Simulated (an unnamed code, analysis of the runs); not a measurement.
# Scatterers in a linear Pt chain, part 5 of 6

Aim: how strongly do single defects scatter electrons in this chain?

unnamed code; DFT LDA, plane waves, PAW; relaxation of a chain's period (the session's first sound run).

So far, transmission at the energy nearest the Fermi level, one spin: step 5 (the open system, k-mesh 1×1×5) 2.72; step 7 (transmission, k-mesh 1×1×5) 3.85.

**10. Transmission between the leads, k-mesh 1×1×4**

This step: DFT LDA, plane waves, PAW; transmission of a junction in a chain (unnamed code).

The transmission is computed for this geometry in the same way.

input.yaml

```yaml
crystal:
  lattice:
    - [7.5, 0.0, 0.0]
    - [0.0, 7.5, 0.0]
    - [0.0, 0.0, 30.0461043202]
  atoms:
    - { symbol: Pt, position: [0.5, 0.5, 1.0e-10] }
    - { symbol: Pt, position: [0.5, 0.5, 0.0766465791] }
    - { symbol: Pt, position: [0.5, 0.5, 0.1532931576] }
    - { symbol: Pt, position: [0.5, 0.5, 0.2299397361] }
    - { symbol: Pt, position: [0.5, 0.5, 0.3047920327] }
    - { symbol: Pt, position: [0.5, 0.5, 0.3814999838] }
    - { symbol: In, position: [0.5, 0.5, 0.4626390115] }
    - { symbol: Pt, position: [0.5, 0.5, 0.5437533519] }
    - { symbol: Pt, position: [0.5, 0.5, 0.6205158316] }
    - { symbol: Pt, position: [0.5, 0.5, 0.6953601336] }
    - { symbol: Pt, position: [0.5, 0.5, 0.7700602636] }
    - { symbol: Pt, position: [0.5, 0.5, 0.8467068421] }
    - { symbol: Pt, position: [0.5, 0.5, 0.9233534211] }
kpoints:
  mp_grid: { grid: [1, 1, 4] }
scf:
  occupations: { method: fermi_dirac, width: 0.05 }
hamiltonian:
  xc: lda
output:
  transmission:
    e_range: [-2, 2]
    de: 0.035
    kmesh: [1, 1]
    reduced_basis: true
    leads: [[12, 0]]
  dos: { projected: true, e_range: [-4, 3] }
  write_potential: true
  write_density: true
  volumetric_format: npy
```

Launch:

```bash
dft run input.yaml --threads 4 --pin off --max-ram 8192MiB --backend cpu --events-out ev --progress --plain --runs-dir out
```

Numbers of over 12 decimals in the logs are rounded to 6 here.

What it wrote:

```text
[...]
Crystal: 13 atoms, lattice volume = 1690.093 Å³
Basis set: ecut = 420 eV, 33069 PW (Γ)
Bands: 138, of which v1, the nominal top of the filled ones, is band 115 counted from 1 (114 counted from 0)
Symmetry: 8 space group operations
[...]
k-points: 3 of 4 (time reversal used)
[...]
SCF iter   1: F=—  HF=-152355.984457 eV  |F-HF|=—  |Δ(HF+E_count)|=         —  Δρ=9.65e-3  dr2=3.16e0  ethr=1.77e-3  ⟨swp⟩=6.7  Hψ=1620  notcnv=0  defer=2
[...]
SCF iter  14: F=-152355.908387 eV  HF=-152355.908387 eV  |F-HF|=2.17e-8  |Δ(HF+E_count)|=   8.56e-9  Δρ=8.11e-7  dr2=2.83e-8  ethr=4.37e-11  ⟨swp⟩=10.7  Hψ=1174  notcnv=0
SCF 1 converged in 14 iterations: F = -152355.908387 eV  dr2 = 2.83e-8
[...]
transmission: 38 of 228 steps passed
transmission: 76 of 228 steps passed
[...]
transmission: 228 of 228 steps passed
SCF converged after 14 iterations
Free energy (F): -152355.908387 eV
[...]
Internal energy: -152355.742131 eV  (E = F + TS)
E sigma→0 (E₀):  -152355.825259 eV
Entropy (-TS):   -0.166255 eV (-12.789 meV/atom)
Fermi energy:    -2.868564 eV
[...]
--- Band table (eV) ---
  k-point 0: bands = [... 111 lower, -3.0190, -2.9427, -2.8820, -2.8756, -2.8756, -2.6676, -2.5189, -2.5189, ... 19 higher]
  k-point 1: bands = [... 111 lower, -3.2601, -2.9778, -2.9778, -2.9018, -2.6721, -2.5756, -2.4920, -2.4265, ... 19 higher]
  k-point 2: bands = [... 111 lower, -3.3023, -3.0737, -3.0737, -2.8947, -2.6756, -2.4954, -2.3438, -2.3438, ... 19 higher]
--- Transmission ---
  basis      : 497 plane waves across, 38 finite elements along
  points     : 1, standing for a mesh of 1 x 1
[...]
filled         : 91.1 meV under the level at which it is neutral
    channels       : 4.000000e0 a spin
[...]
junction   : crystal 0 to crystal 0, 0.45 to 28.20 Å
    transmission   : 1.496380e0 a spin
[...]
conductance    : 2.0643e14 S/m² at 300 K (2.0647e14 on every other energy)
[...]
resistance     : 3.0293e-3 Ω µm² beyond half of each lead's own
```

Wall time 27 s (4 threads of Intel Xeon 6975P-C (Granite Rapids), shared host); peak memory 2.8 GiB; 96 s of CPU time.

This step gave:

| Item | Value |
| --- | --- |
| energy at zero smearing | -152355.8253 eV |
| transmission at the energy nearest the Fermi level, one spin | 1.496 |
| step of the lead's Hamiltonian | 59.5 meV |
| conductance of the junction | 1.499 G₀ |

Table of transmission, one spin by energy, zero at the Fermi level:

```
energy (eV)  transmission, one spin
     -2.000                    1.11
     -1.790                    1.14
     -1.615                    1.19
     -1.405                    1.24
     -1.195                    1.28
     -0.985                    1.29
     -0.810                     1.3
     -0.600                    1.32
     -0.390                    1.36
     -0.215                    1.41
     -0.005                    1.50
      0.205                    1.57
      0.275                    1.58
      0.415                    1.54
      0.590                    1.41
      0.800                    1.19
      1.010                    1.01
      1.185                   0.930
      1.395                   0.922
      1.605                   0.912
      1.815                   0.901
```

The open channels of the lead, one spin by energy, zero at the Fermi level:

```
energy (eV)  open channels of the lead, one spin
     -2.000                                    3
     -1.895                                    4
     -1.790                                    4
     -1.685                                    4
     -1.615                                    6
     -1.510                                    6
     -1.405                                    6
     -1.300                                    6
     -1.195                                    6
     -1.090                                    6
     -0.985                                    6
     -0.915                                    6
     -0.810                                    6
     -0.705                                    6
     -0.600                                    6
     -0.495                                    6
     -0.390                                    6
     -0.285                                    4
     -0.215                                    4
     -0.110                                    4
     -0.005                                    4
      0.100                                    4
      0.205                                    4
      0.310                                    4
      0.415                                    4
      0.485                                    3
      0.590                                    3
      0.695                                    3
      0.800                                    3
      0.905                                    3
      1.010                                    3
      1.115                                    3
      1.185                                    1
      1.290                                    1
      1.395                                    1
      1.500                                    1
      1.605                                    1
      1.710                                    1
      1.815                                    1
      1.885                                    1
```

Projected DOS an atom over height of the atomic layer and energy from the Fermi level. Layers: Pt Pt Pt Pt Pt Pt In Pt Pt Pt Pt Pt Pt (hydrogen named only where alone); broadened by a Gaussian of 0.15 eV, since few k-points sample the long cell.

Values in states/eV, 22 rows by 13 columns, each cell a mean:
```
0.21 0.11 0.16 0.19 0.11 0.10 0.26 0.10 0.11 0.19 0.16 0.12 0.22
0.79 0.57 0.51 0.40 0.21 0.18 0.26 0.19 0.24 0.45 0.55 0.61 0.81
1.51 1.23 0.99 0.73 0.46 0.26 0.36 0.28 0.52 0.83 1.07 1.31 1.55
0.81 1.04 1.05 1.08 0.98 0.44 0.47 0.44 0.98 1.07 1.04 1.02 0.80
1.14 1.55 1.78 1.92 1.75 0.89 0.67 0.89 1.72 1.87 1.72 1.48 1.10
1.34 1.09 0.98 1.57 2.01 1.43 0.49 1.36 1.89 1.48 0.95 1.01 1.29
2.22 1.09 0.69 1.55 2.56 2.77 0.68 2.75 2.40 1.41 0.64 1.03 2.20
3.41 2.64 2.01 1.58 3.20 7.07 0.50 7.40 3.13 1.36 1.68 2.58 3.53
3.41 4.53 4.00 2.15 2.39 5.99 0.45 5.94 2.40 1.87 3.39 4.66 3.59
3.04 3.89 3.81 3.62 2.34 3.96 0.59 3.82 2.42 3.41 3.61 4.09 2.93
3.14 2.62 3.39 2.57 3.32 2.90 0.38 2.96 3.59 2.45 2.96 2.82 3.11
4.28 3.73 4.68 1.84 4.02 2.74 0.47 3.05 4.57 1.67 4.55 3.63 4.55
4.25 4.19 3.76 4.46 4.12 1.59 0.37 1.62 3.36 3.03 3.28 3.83 4.16
2.19 2.82 3.29 6.04 3.09 1.71 0.28 1.45 2.67 6.78 4.04 2.56 2.04
1.01 1.57 1.15 2.56 0.86 1.82 0.35 1.61 1.27 3.85 2.24 1.77 1.04
0.53 0.62 0.38 0.78 0.34 0.97 0.27 0.87 0.40 0.85 0.42 0.74 0.45
0.92 0.90 0.68 1.02 0.62 1.53 0.21 1.38 0.60 0.90 0.40 1.20 0.62
0.60 0.40 0.67 0.39 0.54 0.74 0.22 0.75 0.60 0.36 0.53 0.48 0.55
1.04 0.35 1.57 0.21 1.10 0.89 0.30 1.11 1.42 0.22 1.48 0.24 1.28
0.68 0.67 1.01 0.24 0.87 0.66 0.27 0.79 1.08 0.25 0.96 0.63 0.79
0.53 1.78 0.82 0.35 1.21 0.66 0.19 0.73 1.42 0.38 0.81 1.83 0.49
0.42 1.08 0.55 0.23 0.83 0.38 0.32 0.41 0.95 0.23 0.56 1.09 0.43
```
Columns: height of the atomic layer (Å) from 3.0e-9 to 27.7; rows upwards: energy from the Fermi level (eV) from -3.98 to 1.47.

The conductance is 1.50 G₀, with 4 channels a spin open in the lead. The lead's Hamiltonian steps by 59.5 meV, which the program calls too much for a lead.

**11. Landauer integrals**

This step: Landauer integrals over the computed T(E), interpolated linearly between its energies (analysis of the runs above).

Numbers from this step:

- conductance at 300 K, interpolated from T(E): 1.499 G₀
- thermopower at 300 K: -2.081 μV/K
- Lorenz number over L0: 0.9991

T(E) held rigid; rough near sharp steps of T(E). Table of conductance at 300 K by shift of the leads' level:

```
shift of the leads' level (eV)  conductance at 300 K (G₀)
                         -1.65                       1.18
                         -1.55                       1.20
                         -1.40                       1.24
                         -1.30                       1.26
                         -1.20                       1.28
                         -1.10                       1.29
                         -0.95                       1.29
                         -0.85                       1.30
                         -0.75                       1.31
                         -0.65                       1.32
                         -0.50                       1.34
                         -0.40                       1.36
                         -0.30                       1.39
                         -0.15                       1.44
                         -0.05                       1.48
                          0.05                       1.52
                          0.15                       1.56
                          0.30                       1.57
                          0.40                       1.54
                          0.50                       1.48
                          0.65                       1.35
                          0.75                       1.25
                          0.85                       1.15
                          0.95                       1.06
                          1.10                      0.960
                          1.20                      0.931
                          1.30                      0.926
                          1.40                      0.922
                          1.55                      0.915
                          1.65                      0.910
```

T(E) held rigid; rough near sharp steps of T(E). Thermopower at 300 K against shift of the leads' level:

shift of the leads' level (eV), thermopower at 300 K (μV/K) and a bar from the least value:
```
    -1.65      -1.71 #
    -1.55      -1.64 ##
    -1.45      -1.47 ##
    -1.40      -1.34 ###
    -1.30      -1.01 ####
    -1.20      -0.65 #####
    -1.10      -0.36 ######
    -1.05      -0.28 #######
    -0.95      -0.24 #######
    -0.85      -0.35 ######
    -0.75      -0.52 ######
    -0.65      -0.71 #####
    -0.60      -0.81 #####
    -0.50      -1.04 ####
    -0.40      -1.26 ###
    -0.30      -1.54 ##
    -0.20      -1.80 #
    -0.15      -1.92 #
    -0.05      -2.08 
     0.05      -2.00 
     0.15      -1.37 ###
     0.20      -0.80 #####
     0.30       0.61 ##########
     0.40       2.11 ###############
     0.50       3.59 #####################
     0.60       4.93 ##########################
     0.65       5.47 ############################
     0.75       6.09 ##############################
     0.85       6.04 ##############################
     0.95       5.47 ############################
     1.05       4.53 ########################
     1.10       3.68 #####################
     1.20       0.92 ###########
     1.30       0.35 #########
     1.40       0.35 #########
     1.45       0.36 #########
     1.55       0.39 #########
     1.65       0.42 #########
```

The two levels move by half the bias each and T(E) is held rigid. Current from the zero-bias T(E) against bias:

```
bias (V)  current from the zero-bias T(E) (μA)
   0.000                                     0
   0.100                                  11.6
   0.200                                  23.2
   0.300                                  34.8
   0.400                                  46.4
   0.500                                  58.0
   0.600                                  69.5
   0.700                                  80.9
   0.800                                  92.2
   0.900                                   103
   1.000                                   114
   1.100                                   125
   1.200                                   136
   1.300                                   146
   1.400                                   157
   1.500                                   167
   1.600                                   176
   1.700                                   186
   1.800                                   195
   1.900                                   204
   2.000                                   213
```

The thermopower is -2.08 μV/K. The Lorenz ratio is 1.00, where the Wiedemann-Franz law gives 1. Moving the level by up to 0.1 eV either way gives -2.1 to -1.8 μV/K.

[end of part 5 of 6]

[Logs are printed without paths, hosts, clocks, repeated set-up lines and the standing remarks that a program may print on its own settings, such as how far it seeks lower states.]

[Hosts, paths, dates, database ids (printed as entryN), source tags and the programs' standing remarks are cut or masked in the printed files.]
